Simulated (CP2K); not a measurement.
# Near-edge X-ray absorption of trimethylamine by TDDFT

Wanted: line positions and strengths at the C K edge of trimethylamine.

Method: linear-response TDDFT with core-valence separation, all-electron GAPW, in CP2K 2026.2.

### 1. The structure

Bond lengths: C1–N2 1.462 Å, N2–C3 1.462 Å, N2–C4 1.462 Å, C1–H5 1.096 Å, C1–H6 1.096 Å, C1–H7 1.096 Å, C3–H8 1.096 Å, C3–H9 1.096 Å, C3–H10 1.096 Å, C4–H11 1.096 Å, C4–H12 1.096 Å, C4–H13 1.096 Å. Angles: C1–N2–C3 110.5°, C1–N2–C4 110.4°, C3–N2–C4 110.5°, N2–C1–H5 112.3°, N2–C1–H6 110.5°, N2–C1–H7 110.6°, H5–C1–H6 108.3°, H5–C1–H7 108.3°, H6–C1–H7 106.6°, N2–C3–H8 112.3°, N2–C3–H9 110.5°, N2–C3–H10 110.5°, H8–C3–H9 108.3°, H8–C3–H10 108.3°.

### 2. Geometry

The start structure is a rough guess, built from the bonding pattern.

Contents of run.inp:

```
&GLOBAL
  PROJECT mol
  RUN_TYPE GEO_OPT
  PRINT_LEVEL LOW
  PREFERRED_DIAG_LIBRARY SCALAPACK
&END GLOBAL
&MOTION
  &GEO_OPT
    OPTIMIZER BFGS
    MAX_ITER 60
    MAX_FORCE 6.0E-4
    MAX_DR 6.0E-3
    RMS_DR 3.0E-3
  &END GEO_OPT
&END MOTION
&FORCE_EVAL
  &DFT
    BASIS_SET_FILE_NAME BASIS_MOLOPT_UZH
    POTENTIAL_FILE_NAME POTENTIAL_UZH
    CHARGE 0
    &MGRID
      CUTOFF 320
      REL_CUTOFF 40
    &END MGRID
    &SCF
      EPS_SCF 1.0E-6
      MAX_SCF 60
    &END SCF
    &XC
      &XC_FUNCTIONAL PBE
      &END XC_FUNCTIONAL
    &END XC
  &END DFT
  &SUBSYS
    &CELL
      ABC 11 11 11
      PERIODIC XYZ
    &END CELL
    &TOPOLOGY
      &CENTER_COORDINATES
      &END CENTER_COORDINATES
    &END TOPOLOGY
    &COORD
      C    -0.360300    1.306300    0.298900
      N    -0.145000   -0.130600    0.465100
      C     1.272700   -0.455800    0.313400
      C    -0.947800   -0.882400   -0.498800
      H    -0.064000    1.658100   -0.696000
      H     0.208500    1.869500    1.047300
      H    -1.415700    1.557500    0.453200
      H     1.654100   -0.195900   -0.680800
      H     1.441600   -1.525800    0.478500
      H     1.871300    0.075100    1.062000
      H    -0.682100   -0.644700   -1.535300
      H    -0.819400   -1.960200   -0.348500
      H    -2.013900   -0.671200   -0.359100
    &END COORD
    &KIND C
      BASIS_SET TZV2P-MOLOPT-PBE-GTH-q4
      POTENTIAL GTH-PBE-q4
    &END KIND
    &KIND N
      BASIS_SET TZV2P-MOLOPT-PBE-GTH-q5
      POTENTIAL GTH-PBE-q5
    &END KIND
    &KIND H
      BASIS_SET TZV2P-MOLOPT-PBE-GTH-q1
      POTENTIAL GTH-PBE-q1
    &END KIND
  &END SUBSYS
&END FORCE_EVAL
```

Started as:

```console
> OMP_NUM_THREADS=4 cp2k.psmp -i run.inp -o run.out
```

Numbers of over 12 decimals in the logs are rounded to 6 here.

Output:

```text
 [... set-up and first SCF ...]
    13 DIIS/Diag.  0.15E-05    0.5     0.00000072       -32.3534197170 -2.16E-12
  *** SCF run converged in    13 steps ***
  Electronic density on regular grids:        -26.0000000001       -0.0000000001
  Core density on regular grids:               25.9999999982       -0.0000000018
  Total charge density on r-space grids:       -0.0000000019
  Total charge density g-space grids:          -0.0000000019
  Overlap energy of the core charge distribution:               2.47837e-06
[...]
Total charge density on r-space grids:       -0.0000000018
  Total charge density g-space grids:          -0.0000000018
  Overlap energy of the core charge distribution:               2.04049e-06
  Self energy of the core charge distribution:                -77.499389
  Core Hamiltonian energy:                                     24.403438
  Hartree energy:                                              31.758195
  Exchange-correlation energy:                                -11.016467
  Total energy:                                               -32.354221
 ENERGY| Total FORCE_EVAL ( QS ) energy [hartree]            -32.354221
```

The job ended after 38 s (4 threads of Arm Neoverse V2, shared host; peak memory 0.75 GiB).

The optimisation converged. Bond lengths (Å): C1–N2 1.461, N2–C3 1.462, N2–C4 1.462, C–H 1.098 to 1.114.

### 3. C K edge, PBEh(45%), aug-cc-pVDZ

One atom of each bonding pattern is excited: C1 (bonded to N and 3 H), counted 3 times.

Contents of run.inp:

```
&GLOBAL
  PROJECT mol
  RUN_TYPE ENERGY
  PRINT_LEVEL LOW
  PREFERRED_DIAG_LIBRARY SCALAPACK
&END GLOBAL
&FORCE_EVAL
  &DFT
    BASIS_SET_FILE_NAME EMSL_BASIS_SETS
    POTENTIAL_FILE_NAME POTENTIAL
    AUTO_BASIS RI_XAS MEDIUM
    CHARGE 0
    &MGRID
      CUTOFF 300
      REL_CUTOFF 50
      NGRIDS 5
    &END MGRID
    &QS
      METHOD GAPW
    &END QS
    &POISSON
      PERIODIC NONE
      PSOLVER WAVELET
    &END POISSON
    &SCF
      SCF_GUESS ATOMIC
      EPS_SCF 1.0E-07
      MAX_SCF 60
    &END SCF
    &XC
      &XC_FUNCTIONAL
        &HYB_GGA_XC_PBEH
          _BETA 0.45
        &END HYB_GGA_XC_PBEH
      &END XC_FUNCTIONAL
      &HF
        FRACTION 0.45
        &MEMORY
          MAX_MEMORY 6000
        &END MEMORY
      &END HF
    &END XC
    &XAS_TDP
      &DONOR_STATES
        DEFINE_EXCITED BY_INDEX
        ATOM_LIST 1
        STATE_TYPES 1s
        N_SEARCH 4
        LOCALIZE
      &END DONOR_STATES
      TAMM_DANCOFF T
      N_EXCITED 30
      GRID C 150 200
      &KERNEL
        RI_REGION 3
        &XC_FUNCTIONAL
          &HYB_GGA_XC_PBEH
            _BETA 0.45
          &END HYB_GGA_XC_PBEH
        &END XC_FUNCTIONAL
        &EXACT_EXCHANGE
          FRACTION 0.45
        &END EXACT_EXCHANGE
      &END KERNEL
    &END XAS_TDP
    &LOCALIZE
    &END LOCALIZE
  &END DFT
  &SUBSYS
    &CELL
      ABC 12 12 12
      PERIODIC NONE
    &END CELL
    &TOPOLOGY
      &CENTER_COORDINATES
      &END CENTER_COORDINATES
    &END TOPOLOGY
    &COORD
      C    -0.360299    1.304274    0.304523
      N    -0.147653   -0.131916    0.470340
      C     1.269325   -0.457251    0.317894
      C    -0.949202   -0.882413   -0.494295
      H    -0.060962    1.666709   -0.705483
      H     0.223611    1.857844    1.052341
      H    -1.423005    1.542340    0.449374
      H     1.662544   -0.195228   -0.690926
      H     1.424772   -1.533637    0.473787
      H     1.860803    0.088819    1.065518
      H    -0.682465   -0.644696   -1.549373
      H    -0.803057   -1.960575   -0.341350
      H    -2.014411   -0.654269   -0.352351
    &END COORD
    &KIND C
      BASIS_SET aug-cc-pVDZ
      POTENTIAL ALL
    &END KIND
    &KIND N
      BASIS_SET aug-cc-pVDZ
      POTENTIAL ALL
    &END KIND
    &KIND H
      BASIS_SET aug-cc-pVDZ
      POTENTIAL ALL
    &END KIND
  &END SUBSYS
&END FORCE_EVAL
```

Output:

```text
[banner, memory and clock lines left out]
 [... set-up lines ...]
 [... banner ...]
 TOTAL NUMBERS AND MAXIMUM NUMBERS
  Total number of            - Atomic kinds:                                   3
                             - Atoms:                                         13
                             - Shell sets:                                    77
                             - Shells:                                        81
                             - Primitive Cartesian functions:                131
                             - Cartesian basis functions:                    181
                             - Spherical basis functions:                    173
  Maximum angular momentum of the orbital basis functions:                     2
 SCF PARAMETERS         Density guess:                                    ATOMIC
                        max_scf:                                              60
                        max_scf_history:                                       0
                        max_diis:                                              4
                        eps_scf:                                        1.00E-07
                        eps_scf_history:                                0.00E+00
                        eps_diis:                                       1.00E-01
                        eps_eigval:                                     1.00E-05
                        level_shift [a.u.]:                             0.000000
                        Mixing method:                           DIRECT_P_MIXING
                        No outer SCF
 Extrapolation method: initial_guess
 Number of electrons:                                                         34
 Number of occupied orbitals:                                                 17
 Number of molecular orbitals:                                                17
 Number of orbital functions:                                                173
 Number of independent orbital functions:                                    173
 SCF WAVEFUNCTION OPTIMIZATION
  Step     Update method      Time    Convergence         Total energy    Change
     1 P_Mix/Diag. 0.40E+00    6.8     0.53464350      -175.3229356169 -1.75E+02
     2 P_Mix/Diag. 0.40E+00    1.7     0.32151229      -174.7317783359  5.91E-01
     3 P_Mix/Diag. 0.40E+00    1.6     0.19606027      -174.4903959832  2.41E-01
     4 P_Mix/Diag. 0.40E+00    1.5     0.11941029      -174.3891259276  1.01E-01
     5 P_Mix/Diag. 0.40E+00    1.5     0.07264682      -174.3445172952  4.46E-02
     6 DIIS/Diag.  0.31E-02    1.5     0.04984615      -174.3237267846  2.08E-02
     7 DIIS/Diag.  0.90E-03    1.6     0.00122186      -174.3013822199  2.23E-02
     8 DIIS/Diag.  0.49E-03    1.5     0.00045215      -174.3013830764 -8.57E-07
     9 DIIS/Diag.  0.16E-03    1.5     0.00047867      -174.3013832349 -1.58E-07
    10 DIIS/Diag.  0.83E-04    1.6     0.00024471      -174.3013832609 -2.60E-08
    11 DIIS/Diag.  0.90E-05    1.6     0.00000509      -174.3013833059 -4.50E-08
    12 DIIS/Diag.  0.62E-05    1.5     0.00000584      -174.3013833060 -1.79E-10
    13 DIIS/Diag.  0.80E-06    1.6     0.00000114      -174.3013833061 -5.27E-11
    14 DIIS/Diag.  0.93E-06    1.5     0.00000043      -174.3013833061 -6.25E-13
    15 DIIS/Diag.  0.22E-06    1.5     0.00000010      -174.3013833061 -6.82E-13
  *** SCF run converged in    15 steps ***
  Electronic density on regular grids:        -26.4641122770        7.5358877230
  Core density on regular grids:               34.0000000000       -0.0000000000
  Hard and soft densities (Lebedev):         -177.0083318345     -169.4724439294
  Total Rho_soft + Rho1_hard - Rho1_soft      -34.0000001821
  Total charge density (r-space):              -0.0000001821
  Total Rho_soft + Rho0_soft (g-space):        -0.0000002398
  Overlap energy of the core charge distribution:               5.66887e-06
  Self energy of the core charge distribution:               -147.832082
  Core Hamiltonian energy:                                    -24.875857
  Hartree energy:                                              57.113813
  Exchange-correlation energy:                                 -6.677358
  Hartree-Fock Exchange energy:                               -11.397604
  GAPW| Exc from hard and soft atomic rho1:                    -8.274629
  GAPW| local Eh = 1 center integrals:                        -32.357672
  Total energy:                                              -174.301383
  !===========================================================================!
  !                              XAS TDP                                      !
  !    Starting TDDFPT driven X-rays absorption spectroscopy calculations     !
  !===========================================================================!
  # Create and initialize the XAS_TDP environment
 LOCALIZE| The spread relative to a set of orbitals is computed
 LOCALIZE| Orbitals to be localized: Those with index between          1 and        4
 LOCALIZE| Spread defined by the Berry phase operator
 LOCALIZE| Optimal unitary transformation generated by Jacobi algorithm
  XAS_TDP| Reference calculation: Restricted Closed-Shell Kohn-Sham
  XAS_TDP| Tamm-Dancoff Approximation (TDA): On
  XAS_TDP| Transition Dipole Representation: VELOCITY
  XAS_TDP| EPS_PGF_XAS: 1.0E-05 (= EPS_PGF_ORB)
  XAS_TDP| EPS_FILTER: 1.0E-10
  XAS_TDP| Radial Grid(s) Info: Kind,  na,  nr
                                   C, 150, 200
  XAS_TDP| RI Region's Radius:  3.00 Ang
  XAS_TDP| XC Kernel Functional(s) used for the kernel:
 [... set-up lines ...]
  XAS_TDP| Exact Exchange Kernel: Yes
  EXACT_EXCHANGE| Scale: 0.450
  EXACT_EXCHANGE| Potential : Coulomb
  EXACT_EXCHANGE| EPS_SCREENING: 1.0E-08
  XAS_TDP| Overlap matrix occupation:  1.00
  # Localizing core orbitals for better identification
    Spread Functional     sum_in -w_i ln(|z_in|^2)    sum_in w_i(1-|z_in|^2)
                          sum_in w_i(1-|z_in|^2)/n
    Initial Spread (Berry) :                 5.3236170669        5.1270389115
                                             1.2817597279
    Localization by iterative Jacobi rotation
    Localization  for spin   1 converged in      3 iterations
    Spread Functional     sum_in -w_i ln(|z_in|^2)    sum_in w_i(1-|z_in|^2)
                          sum_in w_i(1-|z_in|^2)/n
    Total Spread (Berry) :                   0.3660978492        0.3656621892
                                             0.0914155473
  # Diagonalize localized MOs wrt the KS matrix in the subspace of each excited
    atom for better donor state identification.
  # Assign the relevant subset of the    4  lowest energy MOs to excited atoms
                    Associated    Associated        Distance to   MO spread (Ang^2)
  Spin  MO index    atom index     atom kind    MO center (Ang)   -w_i ln(|z_ij|^2)
     1         4             1             C          3.451E-05           2.756E-02
  # Integrating the xc kernel on the atomic grids ...
      Excited atom, natoms in RI_REGION:
                 1                   11
  # Computing the RI 3-center Coulomb integrals ...
  # Computing the RI 3-center Exchange integrals for batch    1(/   1) of 1 atoms of kind: C
  # Start of calculations for donor state of type 1s for atom   1 of kind C
    The following localized MO(s) have been associated with the donor state(s)
    based on the overlap with the components of a minimal STO basis:
                                             Spin   MO index     overlap(sum)
                                                1          4          0.99435
    The next best overlap for spin 1 is 0.00000 for MO with index    1
    Mulliken population analysis retricted to the associated MO(s) yields:
                                                  Spin  MO index     charge
                                                     1         4      0.994
    Calculations done:
    First singlet XAS excitation energy (eV):                284.167157
  !===========================================================================!
  !     End of TDDFPT driven X-rays absorption spectroscopy calculations      !
  !===========================================================================!
 ENERGY| Total FORCE_EVAL ( QS ) energy [hartree]           -174.301383
```

Elapsed: 34 s, on 4 threads; peak memory 1.7 GiB; 94 s of CPU time.

173 basis functions. The leading line of an atom is its first one with 35 % of the strongest within 2.5 eV of its lowest line over the strength cut. The first lines with a strength over 0.0015, states within 0.01 eV together:

```tsv
atom	energy (eV)	states	strength, one atom
C1 (bonded to N and 3 H), 3 alike	284.17	1	0.0092
	284.99	1	0.0200
	285.04	1	0.0202
	285.28	1	0.0028
	285.56	1	0.0098
	285.84	1	0.0044
	286.19	1	0.0025
```

On this uncorrected scale the thresholds (GW2X ionisation energy less its shift, from the run below) lie at C1 286.2 eV; lines above them are discretised continuum.

Broadened with Gaussians of full width 0.5 eV, alike atoms added (oscillator strength per eV; rows of zeros left out):

```tsv
E (eV)	sum
283.75	0.008
284.00	0.038
284.25	0.048
284.50	0.029
284.75	0.109
285.00	0.231
285.25	0.156
285.50	0.086
285.75	0.063
286.00	0.040
286.25	0.032
286.50	0.029
286.75	0.058
287.00	0.090
287.25	0.138
287.50	0.147
287.75	0.071
288.00	0.043
288.25	0.077
288.50	0.067
288.75	0.031
289.00	0.029
289.25	0.034
289.50	0.033
289.75	0.017
290.00	0.015
290.25	0.028
290.50	0.061
290.75	0.052
291.00	0.033
```

### 4. GW2X correction, C K edge

Changed: GW2X switched on. The orbitals of the earlier run with this functional and basis are copied in, so most of the SCF is skipped.

Edit run.inp of step 3 so:

```diff
@@ -25,3 +25,3 @@
     &SCF
-      SCF_GUESS ATOMIC
+      SCF_GUESS RESTART
       EPS_SCF 1.0E-07
@@ -64,2 +64,4 @@
       &END KERNEL
+      &GW2X
+      &END GW2X
     &END XAS_TDP
```

Output:

```text
 [... SCF ...]
 Total energy:                                              -174.301383
 [...]
  # Start of calculations for donor state of type 1s for atom   1 of kind C
    The following localized MO(s) have been associated with the donor state(s)
    based on the overlap with the components of a minimal STO basis:
                                             Spin   MO index     overlap(sum)
                                                1          4          0.99435
    The next best overlap for spin 1 is 0.00000 for MO with index    1
    Mulliken population analysis retricted to the associated MO(s) yields:
                                                  Spin  MO index     charge
                                                     1         4      0.994
    - GW2X correction for donor MO with spin  1 and MO index    4:
                             iteration                convergence (eV)
                                     1                       11.408280
                                     2                        1.368832
                                     3                        0.009470
      Final GW2X shift for this donor MO (eV):   6.300574
    Calculations done:
    First singlet XAS excitation energy (eV):                290.467733
    Ionization potentials for XPS (GW2X):                    292.502845
  !===========================================================================!
  !     End of TDDFPT driven X-rays absorption spectroscopy calculations      !
  !===========================================================================!
 ENERGY| Total FORCE_EVAL ( QS ) energy [hartree]           -173.279801
```

It took 13 s on 4 threads; peak memory 1.7 GiB.

The closing ENERGY line (-173.280 Ha) differs from the SCF total energy (-174.301 Ha); it is printed after the GW2X step and isn't used here.

Against PBEh(45%) in aug-cc-pVDZ, the leading line moves by +6.30 eV, to 290.47 eV.

```tsv
atom	GW2X shift (eV)	core ionisation energy (eV)	leading line (eV)	term value (eV)
C1	6.30	292.50	290.47	2.03
```

### 5. Another functional, C K edge

Changed: functional from PBEh(45%) to PBE0.

Edit run.inp of step 3 so:

```diff
@@ -32,3 +32,2 @@
         &HYB_GGA_XC_PBEH
-          _BETA 0.45
         &END HYB_GGA_XC_PBEH
@@ -36,3 +35,3 @@
       &HF
-        FRACTION 0.45
+        FRACTION 0.25
         &MEMORY
@@ -57,3 +56,2 @@
           &HYB_GGA_XC_PBEH
-            _BETA 0.45
           &END HYB_GGA_XC_PBEH
@@ -61,3 +59,3 @@
         &EXACT_EXCHANGE
-          FRACTION 0.45
+          FRACTION 0.25
         &END EXACT_EXCHANGE
```

Output:

```text
 [... SCF ...]
 Total energy:                                              -174.273816
 [...]
  # Start of calculations for donor state of type 1s for atom   1 of kind C
    The following localized MO(s) have been associated with the donor state(s)
    based on the overlap with the components of a minimal STO basis:
                                             Spin   MO index     overlap(sum)
                                                1          4          0.99349
    The next best overlap for spin 1 is 0.00000 for MO with index    1
    Mulliken population analysis retricted to the associated MO(s) yields:
                                                  Spin  MO index     charge
                                                     1         4      0.994
    Calculations done:
    First singlet XAS excitation energy (eV):                277.652216
  !===========================================================================!
  !     End of TDDFPT driven X-rays absorption spectroscopy calculations      !
  !===========================================================================!
 ENERGY| Total FORCE_EVAL ( QS ) energy [hartree]           -174.273816
```

It took 36 s on 4 threads; peak memory 1.7 GiB; 98 s of CPU time.

Against PBEh(45%) in aug-cc-pVDZ, the leading line moves by -6.52 eV, to 277.65 eV; the strength of C1's goes from 0.0092 to 0.0035, so the two may not be the same state.

(Continued in part 2 of 2.)

[Banner, clock and machine lines of the logs are left out without a mark of their own.]

[Logs are printed without paths, hosts, clocks, repeated set-up lines and the standing remarks that a program may print on its own settings, such as how far it seeks lower states.]

[Hosts, paths, dates, database ids (printed as entryN), source tags and the programs' standing remarks are cut or masked in the printed files.]
